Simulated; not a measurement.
# Simulated STM of Hf(0001)-(2x2)-Cu surface alloy

Wanted: filled- and empty-state images of Hf(0001)-(2x2)-Cu surface alloy.

Main program and level: unnamed code; plane-wave DFT, PBE, built-in PAW, in the first sound run; inputs show where later runs differ.

### 1. The starting structure

The cell holds 16 atoms: 15 Hf and 1 Cu. Its edges and angles: a = 6.400 Å, b = 6.400 Å, c = 24.894 Å, α = 90.0°, β = 90.0°, γ = 60.0°. Vacuum lies along c.

### 2. Relaxation

The structure is relaxed first, because levels and dipoles at a surface follow the positions of the outer atoms.

File input.yaml:

```yaml
crystal:
  lattice:
    - [6.4, 0.0, 0.0]
    - [3.2, 5.5425625842, 0.0]
    - [0.0, 0.0, 24.8936]
  atoms:
    - { symbol: Hf, position: [0.33333333, 0.33333333, 0.3414532249] }
    - { symbol: Hf, position: [0.33333333, 0.83333333, 0.3414532249] }
    - { symbol: Hf, position: [0.83333333, 0.33333333, 0.3414532249] }
    - { symbol: Hf, position: [0.83333333, 0.83333333, 0.3414532249] }
    - { symbol: Hf, position: [0.0, 0.0, 0.4431339782] }
    - { symbol: Hf, position: [0.0, 0.5, 0.4431339782] }
    - { symbol: Hf, position: [0.5, 0.0, 0.4431339782] }
    - { symbol: Hf, position: [0.5, 0.5, 0.4431339782] }
    - { symbol: Hf, position: [0.33333333, 0.33333333, 0.5448147315] }
    - { symbol: Hf, position: [0.33333333, 0.83333333, 0.5448147315] }
    - { symbol: Hf, position: [0.83333333, 0.33333333, 0.5448147315] }
    - { symbol: Hf, position: [0.83333333, 0.83333333, 0.5448147315] }
    - { symbol: Hf, position: [0.0, 0.0, 0.6464954848] }
    - { symbol: Hf, position: [0.0, 0.5, 0.6464954848] }
    - { symbol: Hf, position: [0.5, 0.0, 0.6464954848] }
    - { symbol: Cu, position: [0.5, 0.5, 0.6585467751] }
kpoints:
  mp_grid: { grid: [5, 5, 1] }
hamiltonian:
  xc: pbe
scf:
  occupations: { method: fermi_dirac, width: 0.1 }
  convergence: { dr2_threshold: 1.0e-08 }
efield:
  axis: 3
  dipole_correction: true
  ramp_position: 0.97
  ramp_width: 0.06
relax:
  f_tol: 0.015
  max_steps: 90
  constraints: [{ sites: [0, 1, 2, 3, 4, 5, 6, 7] }]
output:
  write_potential: true
  write_density: true
  volumetric_format: npy
```

Launch:

```bash
dft run input.yaml --threads 4 --pin off --max-ram 12288MiB --backend cpu --events-out ev --progress --plain --runs-dir out
```

Numbers of over 12 decimals in the logs are rounded to 6 here.

Output:

```text
Engine: dft, aarch64-unknown-linux-gnu
Pseudopotentials: kind: paw
Pseudopotential: Hf, paw, valence charge 26, recommended cutoff 420 eV (normal), Hf.paw
Pseudopotential: Cu, paw, valence charge 19, recommended cutoff 420 eV (normal), Cu.paw
Functional definition: PBE
  parameter kappa = 0.804
  parameter beta = 0.066725
  exchange = pbe_x(kappa = kappa, mu = beta*pi^2/3)
  correlation = pbe_c(beta = beta)
Crystal: 16 atoms, lattice volume = 883.036 Å³
Basis set: ecut = 420 eV, 17363 PW (Γ), exchange–correlation on 90×90×360 points (8 copies of the dense FFT grid, shifted against one another)
Bands: 246, of which v1, the nominal top of the filled ones, is band 205 counted from 1 (204 counted from 0)
Symmetry: 6 space group operations
Space group: P3m1 (ITA 156), of the structure as read, at distance tolerance 9.6e-5 Å
k-points: 5 of 25 (time reversal used)
Non-local potential: Hf, projectors of the file, l = 0: 3, l = 1: 2, l = 2: 2, l = 3: 3
Non-local potential: Cu, projectors of the file, l = 0: 3, l = 1: 2, l = 2: 3, l = 3: 1
PAW form: soft (Blöchl's): semilocal exchange-correlation on the pseudo side does not see the compensation charge
PAW one-centre angular grid: Hf, 590 points (default); XC on 64 Gauss nodes
PAW one-centre angular grid: Cu, 590 points (default); XC on 64 Gauss nodes
Initial density: superposition of atomic densities (neutral atoms: chi_scale 0, normalization atom), corrected by the library's trained network
Initial wavefunctions: pseudopotential atomic-orbital guess
Functional: x = pbe(κ = 0.804, μ = 0.219515), c = pbe(β = 0.066725)
SCF iter   1: F=—  HF=-242437.685673 eV  |F-HF|=—  |Δ(HF+E_count)|=         —  Δρ=7.33e-3  dr2=1.07e1  ethr=1.77e-3  p=0.003 e·Å  D=6.35e-4 V/Å  ΔV_dip=-0.02 eV  dr2_dipole=2.79e-2  V_vac-E_F(+/−)=4.45/4.47 eV  ⟨swp⟩=5.6  Hψ=3914  notcnv=0  defer=13
efield: sawtooth ramp at fractional position 0.9700 (set: `efield.ramp_position`, or a place that a band, a saddle search or an elastic batch's reference lends), width 0.0600; the density the first Hamiltonian is built on has a dipole p = 0.003 e·Å; the dipole correction subtracts the counter field D = 6.35e-4 V/Å, which shifts the + side's vacuum level by -0.02 eV against the − side's; the planar-averaged density in the ramp window peaks in size at 4.8e-5 e/Å³
preconditioner: auto → LDOS  [metal: Δε(μ)=0.023 eV  Ē_g=16.588 eV  σ=0.100 eV  W_gap=0.06  n_scr=228 (ndim 8)  ℏωp=24.1 eV  f_vac=0.543  D(μ)=22.30/eV (n_scr^D=148)  β→1.0]
SCF iter   2: F=—  HF=-242437.420510 eV  |F-HF|=—  |Δ(HF+E_count)|=   2.65e-1  Δρ=7.63e-3  dr2=7.56e-1  ethr=1.77e-3  p=0.033 e·Å  D=6.76e-3 V/Å  ΔV_dip=-0.17 eV  dr2_dipole=4.40e-5  V_vac-E_F(+/−)=4.18/4.35 eV  ⟨swp⟩=2.0  Hψ=1568  notcnv=0  defer=35
SCF iter   3: F=—  HF=-242437.397038 eV  |F-HF|=—  |Δ(HF+E_count)|=   2.35e-2  Δρ=6.68e-3  dr2=2.57e-1  ethr=1.85e-4  p=0.029 e·Å  D=5.97e-3 V/Å  ΔV_dip=-0.15 eV  dr2_dipole=1.54e-3  V_vac-E_F(+/−)=4.22/4.37 eV  ⟨swp⟩=2.4  Hψ=2439  notcnv=0  defer=35
SCF iter   4: F=—  HF=-242437.356046 eV  |F-HF|=—  |Δ(HF+E_count)|=   4.10e-2  Δρ=1.20e-3  dr2=1.89e-2  ethr=6.29e-5  p=0.033 e·Å  D=6.69e-3 V/Å  ΔV_dip=-0.17 eV  dr2_dipole=9.48e-4  V_vac-E_F(+/−)=4.21/4.37 eV  ⟨swp⟩=2.0  Hψ=2615  notcnv=0  defer=24
SCF iter   5: F=—  HF=-242437.355186 eV  |F-HF|=—  |Δ(HF+E_count)|=   8.60e-4  Δρ=2.52e-4  dr2=1.05e-3  ethr=4.61e-6  p=0.037 e·Å  D=7.51e-3 V/Å  ΔV_dip=-0.19 eV  dr2_dipole=1.12e-4  V_vac-E_F(+/−)=4.18/4.37 eV  ⟨swp⟩=2.2  Hψ=2181  notcnv=0  defer=24
SCF iter   6: F=—  HF=-242437.355383 eV  |F-HF|=—  |Δ(HF+E_count)|=   1.97e-4  Δρ=1.58e-4  dr2=3.11e-4  ethr=2.56e-7  p=0.040 e·Å  D=8.28e-3 V/Å  ΔV_dip=-0.21 eV  dr2_dipole=9.04e-6  V_vac-E_F(+/−)=4.16/4.37 eV  ⟨swp⟩=3.0  Hψ=1433  notcnv=0  defer=24
SCF iter   7: F=—  HF=-242437.355420 eV  |F-HF|=—  |Δ(HF+E_count)|=   3.72e-5  Δρ=4.89e-5  dr2=4.00e-5  ethr=7.61e-8  p=0.042 e·Å  D=8.68e-3 V/Å  ΔV_dip=-0.22 eV  dr2_dipole=4.14e-7  V_vac-E_F(+/−)=4.15/4.37 eV  ⟨swp⟩=2.0  Hψ=1601  notcnv=0  defer=24
SCF iter   8: F=—  HF=-242437.355383 eV  |F-HF|=—  |Δ(HF+E_count)|=   3.76e-5  Δρ=1.82e-5  dr2=1.03e-5  ethr=9.79e-9  p=0.043 e·Å  D=8.88e-3 V/Å  ΔV_dip=-0.22 eV  dr2_dipole=4.35e-8  V_vac-E_F(+/−)=4.15/4.37 eV  ⟨swp⟩=2.0  Hψ=2194  notcnv=0  defer=24
SCF iter   9: F=—  HF=-242437.354923 eV  |F-HF|=—  |Δ(HF+E_count)|=   4.59e-4  Δρ=9.76e-6  dr2=1.73e-6  ethr=2.51e-9  p=0.044 e·Å  D=8.97e-3 V/Å  ΔV_dip=-0.22 eV  dr2_dipole=2.07e-7  V_vac-E_F(+/−)=4.15/4.37 eV  ⟨swp⟩=2.2  Hψ=2074  notcnv=0  defer=24
SCF iter  10: F=—  HF=-242437.354924 eV  |F-HF|=—  |Δ(HF+E_count)|=   4.92e-7  Δρ=4.48e-6  dr2=4.39e-7  ethr=4.23e-10  p=0.044 e·Å  D=9.01e-3 V/Å  ΔV_dip=-0.22 eV  dr2_dipole=6.52e-8  V_vac-E_F(+/−)=4.15/4.37 eV  ⟨swp⟩=2.4  Hψ=1814  notcnv=0  defer=24
SCF iter  11: F=—  HF=-242437.354924 eV  |F-HF|=—  |Δ(HF+E_count)|=   1.67e-7  Δρ=1.25e-6  dr2=3.57e-8  ethr=1.07e-10  p=0.044 e·Å  D=9.03e-3 V/Å  ΔV_dip=-0.22 eV  dr2_dipole=5.49e-9  V_vac-E_F(+/−)=4.15/4.37 eV  ⟨swp⟩=2.4  Hψ=1909  notcnv=0  defer=24
SCF iter  12: F=—  HF=-242437.354924 eV  |F-HF|=—  |Δ(HF+E_count)|=   1.75e-8  Δρ=9.80e-7  dr2=1.05e-8  ethr=2.44e-12  p=0.044 e·Å  D=9.04e-3 V/Å  ΔV_dip=-0.22 eV  dr2_dipole=8.75e-10  V_vac-E_F(+/−)=4.15/4.37 eV  ⟨swp⟩=12.0  Hψ=11491  notcnv=0
SCF iter  13: F=-242437.354924 eV  HF=-242437.354924 eV  |F-HF|=6.43e-9  |Δ(HF+E_count)|=   2.82e-9  Δρ=3.72e-7  dr2=9.71e-10  ethr=2.44e-12  p=0.044 e·Å  D=9.04e-3 V/Å  ΔV_dip=-0.23 eV  dr2_dipole=2.23e-12  V_vac-E_F(+/−)=4.15/4.37 eV  ⟨swp⟩=9.6  Hψ=9039  notcnv=0
SCF 1 converged in 13 iterations: F = -242437.354924 eV  dr2 = 9.71e-10
  greatest PAW one-centre occupation: 1.000 electrons in one spin orbital (limit 2), on the Cu atom at site 15 (counted from 0), in its partial waves of l = 0
relax step   1: F+E_penalty+E_count = -242437.35492417 eV  Δ(F+E_penalty+E_count) = +0.000e0 eV  max|allowed force component| = 1.017e0 eV/Å  Δτ_max = 0.0000 Å  (13 SCF iters, accepted)
Initial density: handed on by an earlier stage of this run
Initial wavefunctions: those handed on with the density
iter 1 solved again at ethr=8.76e-4 eV; its pass at ethr=3.10e-3 eV (dr2=3.58e0 eV) is discarded
SCF iter   1: F=—  HF=-242438.075882 eV  |F-HF|=—  |Δ(HF+E_count)|=         —  Δρ=9.70e-3  dr2=4.75e0  ethr=8.76e-4  p=0.044 e·Å  D=9.04e-3 V/Å  ΔV_dip=-0.23 eV  dr2_dipole=9.90e-1  V_vac-E_F(+/−)=4.16/4.39 eV  ⟨swp⟩=1.0  Hψ=3649  notcnv=0  defer=18
[...]
efield: sawtooth ramp at fractional position 0.9700 (set: `efield.ramp_position`, or a place that a band, a saddle search or an elastic batch's reference lends), width 0.0600; the density the first Hamiltonian is built on has a dipole p = 0.089 e·Å; the dipole correction subtracts the counter field D = 1.83e-2 V/Å, which shifts the + side's vacuum level by -0.45 eV against the − side's; the planar-averaged density in the ramp window peaks in size at 1.4e-6 e/Å³
preconditioner: auto → LDOS  [metal: Δε(μ)=0.059 eV  Ē_g=16.554 eV  σ=0.100 eV  W_gap=0.15  n_scr=228 (ndim 8)  ℏωp=24.1 eV  f_vac=0.550  D(μ)=22.23/eV (n_scr^D=148)  β→1.0]
SCF iter   2: F=—  HF=-242437.971064 eV  |F-HF|=—  |Δ(HF+E_count)|=   1.18e-3  Δρ=1.00e-3  dr2=6.57e-3  ethr=4.09e-6  p=0.088 e·Å  D=1.80e-2 V/Å  ΔV_dip=-0.45 eV  dr2_dipole=1.07e-4  V_vac-E_F(+/−)=3.93/4.38 eV  ⟨swp⟩=2.0  Hψ=2439  notcnv=0  defer=32
SCF iter   3: F=—  HF=-242437.970911 eV  |F-HF|=—  |Δ(HF+E_count)|=   1.53e-4  Δρ=9.85e-4  dr2=5.60e-3  ethr=1.61e-6  p=0.087 e·Å  D=1.79e-2 V/Å  ΔV_dip=-0.45 eV  dr2_dipole=1.19e-5  V_vac-E_F(+/−)=3.94/4.38 eV  ⟨swp⟩=2.2  Hψ=2229  notcnv=0  defer=32
SCF iter   4: F=—  HF=-242437.970149 eV  |F-HF|=—  |Δ(HF+E_count)|=   7.62e-4  Δρ=3.34e-4  dr2=7.14e-4  ethr=1.37e-6  p=0.087 e·Å  D=1.79e-2 V/Å  ΔV_dip=-0.45 eV  dr2_dipole=2.54e-6  V_vac-E_F(+/−)=3.94/4.38 eV  ⟨swp⟩=2.0  Hψ=2153  notcnv=0  defer=32
SCF iter   5: F=—  HF=-242437.970045 eV  |F-HF|=—  |Δ(HF+E_count)|=   1.04e-4  Δρ=7.90e-5  dr2=4.29e-5  ethr=1.75e-7  p=0.087 e·Å  D=1.78e-2 V/Å  ΔV_dip=-0.44 eV  dr2_dipole=7.47e-9  V_vac-E_F(+/−)=3.94/4.38 eV  ⟨swp⟩=2.0  Hψ=2227  notcnv=0  defer=32
SCF iter   6: F=—  HF=-242437.970039 eV  |F-HF|=—  |Δ(HF+E_count)|=   6.21e-6  Δρ=1.04e-5  dr2=2.21e-6  ethr=1.05e-8  p=0.087 e·Å  D=1.78e-2 V/Å  ΔV_dip=-0.44 eV  dr2_dipole=3.49e-7  V_vac-E_F(+/−)=3.94/4.38 eV  ⟨swp⟩=2.4  Hψ=2279  notcnv=0  defer=32
SCF iter   7: F=—  HF=-242437.969505 eV  |F-HF|=—  |Δ(HF+E_count)|=   5.34e-4  Δρ=3.35e-6  dr2=1.64e-7  ethr=5.40e-10  p=0.087 e·Å  D=1.78e-2 V/Å  ΔV_dip=-0.44 eV  dr2_dipole=4.79e-9  V_vac-E_F(+/−)=3.94/4.38 eV  ⟨swp⟩=2.0  Hψ=1917  notcnv=0  defer=32
SCF iter   8: F=—  HF=-242437.969505 eV  |F-HF|=—  |Δ(HF+E_count)|=   1.26e-7  Δρ=1.40e-6  dr2=8.09e-8  ethr=4.02e-11  p=0.087 e·Å  D=1.78e-2 V/Å  ΔV_dip=-0.44 eV  dr2_dipole=2.19e-8  V_vac-E_F(+/−)=3.94/4.38 eV  ⟨swp⟩=2.0  Hψ=2263  notcnv=0  defer=32
SCF iter   9: F=-242437.969505 eV  HF=-242437.969505 eV  |F-HF|=1.61e-8  |Δ(HF+E_count)|=   2.44e-8  Δρ=7.55e-7  dr2=5.84e-9  ethr=2.44e-12  p=0.087 e·Å  D=1.78e-2 V/Å  ΔV_dip=-0.44 eV  dr2_dipole=2.68e-10  V_vac-E_F(+/−)=3.94/4.38 eV  ⟨swp⟩=10.8  Hψ=11671  notcnv=0
SCF 5 converged in 9 iterations: F = -242437.969505 eV  dr2 = 5.84e-9
relax step   5: F+E_penalty+E_count = -242437.96950477 eV  Δ(F+E_penalty+E_count) = -2.955e-3 eV  max|allowed force component| = 1.314e-2 eV/Å  Δτ_max = 0.0304 Å  (9 SCF iters, accepted)
NSCF: frozen V_eff on 5 k-points
the band table was solved once a step of the walk had ended and its energy, with any forces and stress, was formed, with the checks that follow a solve (4364 applications of the Hamiltonian). They found nothing against the state; the energy, forces and stress were not computed again (output.eigenvalues in the input reference)
WARN: The output density's exchange-correlation potential varies sharply where the density is thin. Do not read a vacuum level from v_tot or v_xc, or from such a field of the output density. On a cell that repeats whose density bears no net charge and no dipole along the vacuum's axis use v_es (v_loc + v_h of the components); under efield.dipole_correction with no amplitude use v_es + v_field, which holds any externa [...]
SCF converged after 9 iterations
Free energy (F): -242437.969505 eV
Harris-Foulkes:  -242437.969505 eV  (|F-HF|=1.61e-8)
Internal energy: -242437.236899 eV  (E = F + TS)
E sigma→0 (E₀):  -242437.603202 eV
Entropy (-TS):   -0.732606 eV (-45.788 meV/atom)
Fermi energy:    5.371725 eV
Dipole field:    D = 0.017751 V/Å  (p = 0.086624 e·Å, saw-weighted, corrected)
Work function:   Φ+ = 3.9400 eV   Φ− = 4.3818 eV
Levels:          The Fermi level and band energies are counted from a zero that moves with the ramp; work functions are not
--- Per-component energies (eV) ---
  E_band       = -5706.586910
  E_kinetic    = 6642.889617
  E_local      = -740453.845734  (includes V_loc(G=0)·N_el)
  E_nonlocal   = -18277.485548
  E_hartree    = 364793.383202
  E_xc         = -4578.097046
  E_vxc        = -4090.426705  (∫ρ·V_xc dr)
  E_paw        = -105576.232002  (= ΣΔE_a)
  E_vpaw       = 20883.867470  (= ΣTr[D̂ρ^β])
  E_aug_tail   = 0.000245  (compensation charges beyond the density's cutoff)
  E_efield     = 0.000769  (sawtooth field / dipole correction)
  E_vefield    = 1.632205  (∫n·V_field dr)
  E_ewald      = 255012.149598
  E_smearing   = -0.732606  (= −TS)
  E_closure    = 0.000000  (closes the sum)
  Σ components = -242437.969505   (vs F -242437.969505, Δ=0.00e0)
--- Forces (eV/Å), atoms counted from 1 ---
  atom   1  Hf    -0.01249225    -0.00721240     0.64549647
  atom   2  Hf     0.00000000     0.01442481     0.64549647
  atom   3  Hf     0.01249225    -0.00721240     0.64549647
  atom   4  Hf     0.00000000     0.00000000     0.68514733
  atom   5  Hf     0.05319020     0.03070938    -0.86121865
  atom   6  Hf    -0.00000000    -0.06141875    -0.86121865
  atom   7  Hf    -0.05319020     0.03070938    -0.86121865
  atom   8  Hf     0.00000000    -0.00000000    -0.04955836
  atom   9  Hf     0.01137577     0.00656780     0.00688088
  atom  10  Hf    -0.00000000    -0.01313560     0.00688088
  atom  11  Hf    -0.01137577     0.00656780     0.00688088
  atom  12  Hf     0.00000000     0.00000000     0.01045187
  atom  13  Hf     0.00118141     0.00068209    -0.00469570
  atom  14  Hf     0.00000000    -0.00136418    -0.00469570
  atom  15  Hf    -0.00118141     0.00068209    -0.00469570
  atom  16  Cu    -0.00000000    -0.00000000    -0.00543115
  max |Σ_I F_I| component: 1.30e-6 eV/Å
--- Band table (eV; the first three rows and the last of 5) ---
  k-point 0: bands = [... 201 lower, 5.5995, 5.6716, 5.6716, 5.8358, 6.0237, 6.0237, 6.1061, 6.1884, ... 37 higher]
  k-point 1: bands = [... 201 lower, 5.4740, 5.5738, 5.5834, 5.6397, 5.7024, 5.8634, 5.9338, 6.0465, ... 37 higher]
  k-point 2: bands = [... 201 lower, 5.0377, 5.1720, 5.1977, 5.2413, 5.2978, 5.4486, 5.5521, 5.5990, ... 37 higher]
  k-point 4: bands = [... 201 lower, 4.8854, 5.0325, 5.0665, 5.1416, 5.1814, 5.2698, 5.3513, 5.4333, ... 37 higher]
--- Relaxed structure (5 steps of the walk, 5 accepted, 0 SCFs on fresh bases) ---
  F+E_penalty+E_count = -242437.96950477 eV   max|allowed force component| = 1.314e-2 eV/Å
  atoms:
    - { symbol: Hf, position: [0.333333, 0.333333, 0.341453] }
    - { symbol: Hf, position: [0.333333, 0.833333, 0.341453] }
    - { symbol: Hf, position: [0.833333, 0.333333, 0.341453] }
    - { symbol: Hf, position: [0.833333, 0.833333, 0.341453] }
    - { symbol: Hf, position: [-1.8503717008154225e-17, -1.8503717008154225e-17, 0.443134] }
    - { symbol: Hf, position: [-2.7755575615628914e-17, 0.500000, 0.443134] }
    - { symbol: Hf, position: [0.500000, -1.8503717008154225e-17, 0.443134] }
    - { symbol: Hf, position: [0.500000, 0.500000, 0.443134] }
    - { symbol: Hf, position: [0.334474, 0.334474, 0.548661] }
    - { symbol: Hf, position: [0.334474, 0.831053, 0.548661] }
    - { symbol: Hf, position: [0.831053, 0.334474, 0.548661] }
    - { symbol: Hf, position: [0.833333, 0.833333, 0.545863] }
    - { symbol: Hf, position: [-0.00338581, -0.00338581, 0.642800] }
    - { symbol: Hf, position: [-0.00338581, 0.506772, 0.642800] }
    - { symbol: Hf, position: [0.506772, -0.00338581, 0.642800] }
    - { symbol: Cu, position: [0.500000, 0.500000, 0.636116] }
```

Elapsed: 5 min, on 4 threads of Arm Neoverse V1, shared host; peak memory 4.3 GiB; 20 min of CPU time.

The steps of the relaxation:

```csv
step,energy less that of the first step (eV),largest force component (eV/Å)
1,0.0000,1.0166
2,-0.4253,0.8847
3,-0.5800,0.4176
4,-0.6116,0.1318
5,-0.6146,0.0131
```

The run keeps the 6 symmetry operations that it works with, so distortions that break them were not tested.

The atoms that moved most (Å):

```csv
atom,dx,dy,dz,length
Cu16,0.000,0.000,-0.558,0.558
Hf13,-0.033,-0.019,-0.092,0.099
Hf14,0.000,0.038,-0.092,0.099
Hf15,0.033,-0.019,-0.092,0.099
Hf9,0.011,0.006,0.096,0.097
Hf10,0.000,-0.013,0.096,0.097
Hf11,-0.011,0.006,0.096,0.097
Hf12,0.000,0.000,0.026,0.026
```

The relaxed structure:

```cif
data_structure
_symmetry_space_group_name_H-M 'P 1'
_symmetry_Int_Tables_number 1
_cell_length_a 6.4000
_cell_length_b 6.4000
_cell_length_c 24.8936
_cell_angle_alpha 90.000
_cell_angle_beta 90.000
_cell_angle_gamma 60.000
_cell_volume 883.04
loop_
_atom_site_label
_atom_site_type_symbol
_atom_site_fract_x
_atom_site_fract_y
_atom_site_fract_z
_atom_site_occupancy
Hf1 Hf 0.33333 0.33333 0.34145 1
Hf2 Hf 0.33333 0.83333 0.34145 1
Hf3 Hf 0.83333 0.33333 0.34145 1
Hf4 Hf 0.83333 0.83333 0.34145 1
Hf5 Hf 0.00000 0.00000 0.44313 1
Hf6 Hf 0.00000 0.50000 0.44313 1
Hf7 Hf 0.50000 0.00000 0.44313 1
Hf8 Hf 0.50000 0.50000 0.44313 1
Hf9 Hf 0.33447 0.33447 0.54866 1
Hf10 Hf 0.33447 0.83105 0.54866 1
Hf11 Hf 0.83105 0.33447 0.54866 1
Hf12 Hf 0.83333 0.83333 0.54586 1
Hf13 Hf 0.99661 0.99661 0.64280 1
Hf14 Hf 0.99661 0.50677 0.64280 1
Hf15 Hf 0.50677 0.99661 0.64280 1
Cu16 Cu 0.50000 0.50000 0.63612 1
```

This step gave:

| Property | Result |
| --- | --- |
| energy at zero smearing | -242437.6032 eV |
| work function, upper face | 3.940 eV |
| work function, lower face | 4.382 eV |
| dipole along the normal | 0.08662 e·Å |
| step between the vacuum levels | -0.4419 eV |

The relaxation took 5 steps and lowered the energy by 0.61 eV; the largest force on the free atoms ends at 0.013 eV/Å.

The work function of the upper face is 3.94 eV.

(Continued in part 2 of 4.)

[Logs are printed without paths, hosts, clocks, repeated set-up lines and the standing remarks that a program may print on its own settings, such as how far it seeks lower states.]

[Hosts, paths, dates, database ids (printed as entryN), source tags and the programs' standing remarks are cut or masked in the printed files.]
